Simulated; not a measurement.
# Calculated records

LiAgBr3: relaxing a made-up structure. It takes space group Cm (No. 8, monoclinic). Conventional cell: a = 7.659 Å, b = 7.372 Å, c = 5.311 Å, α = 90.00°, β = 92.81°, γ = 90.00°. Nearest to Ag lie 6 Br at 2.64 to 2.67 Å. Br has 1 Li at 2.54 Å and 2 Ag at 2.65 to 2.67 Å nearest. Nearest to Br lie 1 Li at 2.54 Å and 2 Ag at 2.64 to 2.67 Å. Nearest to Li lie 3 Br at 2.54 Å. Farther neighbours and most contacts between anions are not listed. The calculation used DFT, PBEsol, plane-wave PAW, files of the set soft_1, scalar-relativistic, no spin, cell and ions relaxed at zero pressure; PAW set soft_1 (and 1 further level or step), with cutoff 420 eV, 5×5×5 k-mesh, Fermi-Dirac occupations, smearing width 0.05 eV, PAW set soft 1 in one of its runs. The space group, relaxed is Cm, the conventional cell is a = 7.659, b = 7.372, c = 5.311 Å; α = 90.0°, β = 92.8°, γ = 90.0° and the volume per atom is 29.95 Å³ (guess 26.72). It took 2 runs, 36 s in all on 4 threads of Intel Xeon Platinum 8488C (Sapphire Rapids), shared host (the runs of this entry). LiAgBr3 relaxes to Cm with a = 7.659, b = 7.372 and c = 5.311 Å. The guessed volume was 11 % too small. This run has no spin polarisation although its electron count is odd. Bands cross the Fermi level, so it is a metal or semimetal at this level. The electron count is odd, which forces that without spin polarisation or a larger cell. The runs have no spin, and magnetism wasn't tested.

```
Ag Br Li
1.0
     3.82801   -3.68621    0.11221
     3.82801    3.68621    0.11221
     0.10479    0.00000    5.30965
Ag Br Li
1 3 1
Direct
  0.46860 0.46860 0.47635
  0.45873 0.96699 0.46716
  0.45984 0.45984 0.97470
  0.96699 0.45873 0.46716
  0.14623 0.14623 0.15144
```

[Logs are printed without paths, hosts, clocks, repeated set-up lines and the standing remarks that a program may print on its own settings, such as how far it seeks lower states.]

[Hosts, paths, dates, database ids (printed as entryN), source tags and the programs' standing remarks are cut or masked in the printed files.]
